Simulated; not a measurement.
# CaO (001) on Pb(100): work function and capacitance, part 5 of 5

How does CaO (001) on Pb(100) act as a gate dielectric or work-function layer?

Plane-wave DFT, PBE-D3(BJ), built-in PAW.

So far, work function, upper face (eV): step 2 (the bare metal) 3.77; step 3 (6 atoms, units 1) 2.65; step 6 (8 atoms, units 2) 2.37; step 9 (10 atoms, units 3) 2.38; step 12 (14 atoms, units 5) 2.36.

## 16. A changed input

This step: plane-wave DFT, PBE-D3(BJ), built-in PAW.

System of this step: 1 unit of CaO (001) on Pb(100). The cell holds 6 atoms: 4 Pb, 1 Ca and 1 O. Its edges and angles: a = 2.381 Å, b = 2.381 Å, c = 19.476 Å, α = 90.0°, β = 90.0°, γ = 90.0°. Regions: metal, 4 atoms (4 Pb); film, 2 atoms (1 Ca and 1 O). Vacuum lies along c.

An input spoilt on purpose, to show how the run answers: it repeats the earlier run at 0.1 V/Å, 1 unit with crystal.lattice to [[2.38082853, 0.0, 0.0], [0.0, 2.38082853, 0.0], [0.0, 0.0, 19.47637465]], and scf.max_iter set to 60.

input.yaml reads:

```yaml
crystal:
  lattice:
    - [2.38082853, 0.0, 0.0]
    - [0.0, 2.38082853, 0.0]
    - [0.0, 0.0, 19.47637465]
  atoms:
    - { symbol: Pb, position: [0.5, 0.5, 0.3234688238] }
    - { symbol: Pb, position: [0.0, 0.0, 0.4144880671] }
    - { symbol: Pb, position: [0.5, 0.5, 0.5092178735] }
    - { symbol: Pb, position: [0.0, 0.0, 0.6023831733] }
    - { symbol: Ca, position: [0.5, 0.5, 0.7015161592] }
    - { symbol: O, position: [0.0, 0.0, 0.7035323757] }
kpoints:
  mp_grid: { grid: [10, 10, 1] }
hamiltonian:
  xc: pbe
  dispersion: d3bj
scf:
  occupations: { method: fermi_dirac, width: 0.1 }
  convergence: { dr2_threshold: 1.0e-10 }
  max_iter: 60
efield:
  axis: 3
  dipole_correction: true
  ramp_position: 0.97
  ramp_width: 0.06
  amplitude: 0.1
output:
  write_potential: true
  write_density: true
  volumetric_format: npy
```

The run is started by

```sh
dft run input.yaml --threads 4 --pin off --max-ram 12288MiB --backend cpu --events-out ev --progress --plain --runs-dir out
```

Numbers of over 12 decimals in the logs are rounded to 6 here.

Output:

```text
[...]
Crystal: 6 atoms, lattice volume = 110.399 Å³
Basis set: ecut = 420 eV, 2093 PW (Γ)
Bands: 44, of which v1, the nominal top of the filled ones, is band 36 counted from 1 (35 counted from 0)
Symmetry: 8 space group operations
[...]
k-points: 21 of 100
[...]
SCF iter   1: F=—  HF=-49961.430310 eV  |F-HF|=—  |Δ(HF+E_count)|=         —  Δρ=1.72e-1  dr2=3.59e2  ethr=3.10e-3  p=0.036 e·Å  D=5.87e-2 V/Å  ΔV_dip=-1.14 eV  dr2_dipole=1.91e2  V_vac-E_F(+/−)=8.81/8.20 eV  ⟨swp⟩=34.5  Hψ=13388  notcnv=0  defer=8
[...]
SCF iter  17: F=-49942.068275 eV  HF=-49942.068275 eV  |F-HF|=3.64e-11  |Δ(HF+E_count)|=   3.27e-9  Δρ=1.62e-7  dr2=4.91e-11  ethr=1.00e-12  p=0.065 e·Å  D=1.07e-1 V/Å  ΔV_dip=-2.08 eV  dr2_dipole=6.55e-12  V_vac-E_F(+/−)=2.05/2.37 eV  ⟨swp⟩=21.4  Hψ=17355  notcnv=3
WARN: efield: at this solve's end the planar-averaged density reaches 3.13e-4 e/Å³ inside the ramp window [0.9187, 0.0813] (bound 1e-5 e/Å³); the window's nearer edge stands 4.19 Å from this solve's nearest atom along the axis. Its free energy, forces, stress, dipole, levels and responses can be off, and this figure does not tell by how much. The cell may have no vacuum along `efield.axis`. A short vacuum, a low `basis.ecutwfc` or `basis.ecutrho_ratio` and negative occupations (`scf.occupations.method`) can put density there. See the manual's quickstart, § The vacuum guard
SCF 1 converged in 17 iterations: F = -49942.068275 eV  dr2 = 4.91e-11
[...]
WARN: The input density's exchange-correlation potential varies sharply where the density is thin. Do not read a vacuum level from v_tot or v_xc, or from such a field of the output density. On a cell that repeats whose density bears no net charge and no dipole along the vacuum's axis use v_es (v_loc + v_h of the components); under efield.dipole_correction with no amplitude use v_es + v_field, which holds any external [...]
SCF converged after 17 iterations
Free energy (F): -49942.068275 eV
[...]
Internal energy: -49941.972338 eV  (E = F + TS)
E sigma→0 (E₀):  -49942.020307 eV
Entropy (-TS):   -0.095936 eV (-15.989 meV/atom)
Fermi energy:    17.043289 eV
Dipole field:    D = 0.106688 V/Å  (p = 0.065090 e·Å, saw-weighted, corrected)
Work function:   not extracted (applied field tilts the vacuum); planar V_es + V_field profile in the machine report
[...]
Vacuum region:   at the solve's end the planar-averaged density reaches 3.13e-4 e/Å³ inside the ramp window [0.9187, 0.0813] (bound 1e-5 e/Å³)
[...]
--- Band table (eV; the first three rows and the last of 21) ---
  k-point 0: bands = [... 32 lower, 15.2807, 15.6134, 15.8411, 17.1833, 18.8392, 19.4190, 19.9108, 19.9108, ... 4 higher]
  k-point 1: bands = [... 32 lower, 14.4560, 15.7928, 16.6533, 17.3423, 18.2963, 19.2037, 19.6399, 20.5045, ... 4 higher]
  k-point 2: bands = [... 32 lower, 13.0900, 14.0089, 16.9191, 17.0941, 18.2030, 18.7169, 19.8705, 20.2152, ... 4 higher]
  k-point 20: bands = [... 32 lower, 14.1641, 14.1641, 14.4804, 14.5621, 16.5125, 16.5125, 17.0028, 17.2092, ... 4 higher]
```

Run time: 13 s. Hardware: 4 threads of Arm Neoverse V1, shared host; peak memory 0.43 GiB.

```csv
quantity,this run,earlier run,difference
dipole along the normal (e·Å),0.06509,0.1594,-0.094
```

It moves by -0.0943 e·Å.

With this change the program also warns of density in the ramp of the sawtooth; these numbers are not the system's.

## 17. A changed input

Another changed input: it repeats the earlier run at 0.1 V/Å, 1 unit with scf.convergence.dr2_threshold from 1e-10 to 1e-11, scf.eigensolver.kind to davidson and basis.precision to f64.

input.yaml, the sections that differ from step 16:

```yaml
crystal:
  lattice:
    - [3.40118362, 0.0, 0.0]
    - [0.0, 3.40118362, 0.0]
    - [0.0, 0.0, 27.8233923614]
  atoms:
    - { symbol: Pb, position: [0.5, 0.5, 0.3234688238] }
    - { symbol: Pb, position: [0.0, 0.0, 0.4144880671] }
    - { symbol: Pb, position: [0.5, 0.5, 0.5092178735] }
    - { symbol: Pb, position: [0.0, 0.0, 0.6023831733] }
    - { symbol: Ca, position: [0.5, 0.5, 0.7015161592] }
    - { symbol: O, position: [0.0, 0.0, 0.7035323757] }
scf:
  occupations: { method: fermi_dirac, width: 0.1 }
  convergence: { dr2_threshold: 1.0e-11 }
  eigensolver: { kind: davidson }
basis:
  precision: f64
# kpoints, hamiltonian, efield, output: as in step 16
```

Output:

```text
[...]
Crystal: 6 atoms, lattice volume = 321.862 Å³
Basis set: ecut = 420 eV, 6297 PW (Γ)
Bands: 44, of which v1, the nominal top of the filled ones, is band 36 counted from 1 (35 counted from 0)
Symmetry: 8 space group operations
[...]
k-points: 21 of 100
[...]
SCF iter  18: F=-50013.815273 eV  HF=-50013.815273 eV  |F-HF|=5.82e-11  |Δ(HF+E_count)|=    0.00e0  Δρ=3.47e-8  dr2=4.97e-12  ethr=1.00e-12  p=0.159 e·Å  D=8.96e-2 V/Å  ΔV_dip=-2.49 eV  dr2_dipole=1.95e-13  V_vac-E_F(+/−)=3.20/3.14 eV  ⟨swp⟩=2.0  Hψ=1707  notcnv=0
SCF 1 converged in 18 iterations: F = -50013.815273 eV  dr2 = 4.97e-12
[...]
SCF converged after 18 iterations
Free energy (F): -50013.815273 eV
[...]
Internal energy: -50013.729316 eV  (E = F + TS)
E sigma→0 (E₀):  -50013.772295 eV
Entropy (-TS):   -0.085957 eV (-14.326 meV/atom)
Fermi energy:    3.272301 eV
Dipole field:    D = 0.089603 V/Å  (p = 0.159379 e·Å, saw-weighted, corrected)
Work function:   not extracted (applied field tilts the vacuum); planar V_es + V_field profile in the machine report
[...]
--- Band table (eV; the first three rows and the last of 21) ---
  k-point 0: bands = [... 32 lower, 1.3908, 2.6234, 4.5544, 5.4654, 5.8241, 6.2759, 6.2759, 6.3467, ... 4 higher]
  k-point 1: bands = [... 32 lower, 1.2875, 2.6605, 4.4195, 5.0764, 5.3407, 5.9769, 6.1853, 6.4328, ... 4 higher]
  k-point 2: bands = [... 32 lower, 1.2549, 2.2673, 3.1117, 3.8145, 4.6122, 5.3569, 5.9520, 6.4174, ... 4 higher]
  k-point 20: bands = [... 32 lower, 0.6585, 1.0841, 1.4008, 1.4008, 2.7348, 2.7348, 4.0573, 4.0573, ... 4 higher]
```

Run time: 22 s. Hardware: 4 threads; peak memory 0.73 GiB; 85 s of CPU time.

Numbers from this step:

| Item | Value |
| --- | --- |
| energy at zero smearing | -50013.7723 eV |
| dipole along the normal | 0.1594 e·Å |

| quantity | this run | earlier run | difference |
| --- | --- | --- | --- |
| dipole along the normal (e·Å) | 0.1594 | 0.1594 | 1.0e-6 |

The dipole moves by under 0.5 % or 5e-5 e·Å. The run took 18 SCF cycles against 17.

## 18. Summary of results

| Quantity | Value |
| --- | --- |
| work function of the strained metal | 3.77 eV |
| work function with 1 unit | 2.65 eV |
| work function with 2 units | 2.37 eV |
| work function with 3 units | 2.38 eV |
| work function with 5 units | 2.36 eV |

In words: The thickest film changes the work function by -1.41 eV, to 2.36 eV; no ε of the film was obtained. The change is set by the first layers and then levels off. A fall is what compression of the metal's electron tail, or electrons passing from film to metal, would give. In some field runs the program warns of electrons in the vacuum, so the response of those films is left out. Film thickness counts from the metal's top layer to the film's top atom, and the fit includes the thinnest film, which has no interior. The metal is strained by -2.8 % against its tabulated lattice to fit the film, and one registry was run.

[Logs are printed without paths, hosts, clocks, repeated set-up lines and the standing remarks that a program may print on its own settings, such as how far it seeks lower states.]

[Hosts, paths, dates, database ids (printed as entryN), source tags and the programs' standing remarks are cut or masked in the printed files.]

[Maps of the electrostatic potential energy from the program leave out the sawtooth potential of an applied field or a dipole correction, so their vacuum need not be flat; planar profiles and work functions include it.]
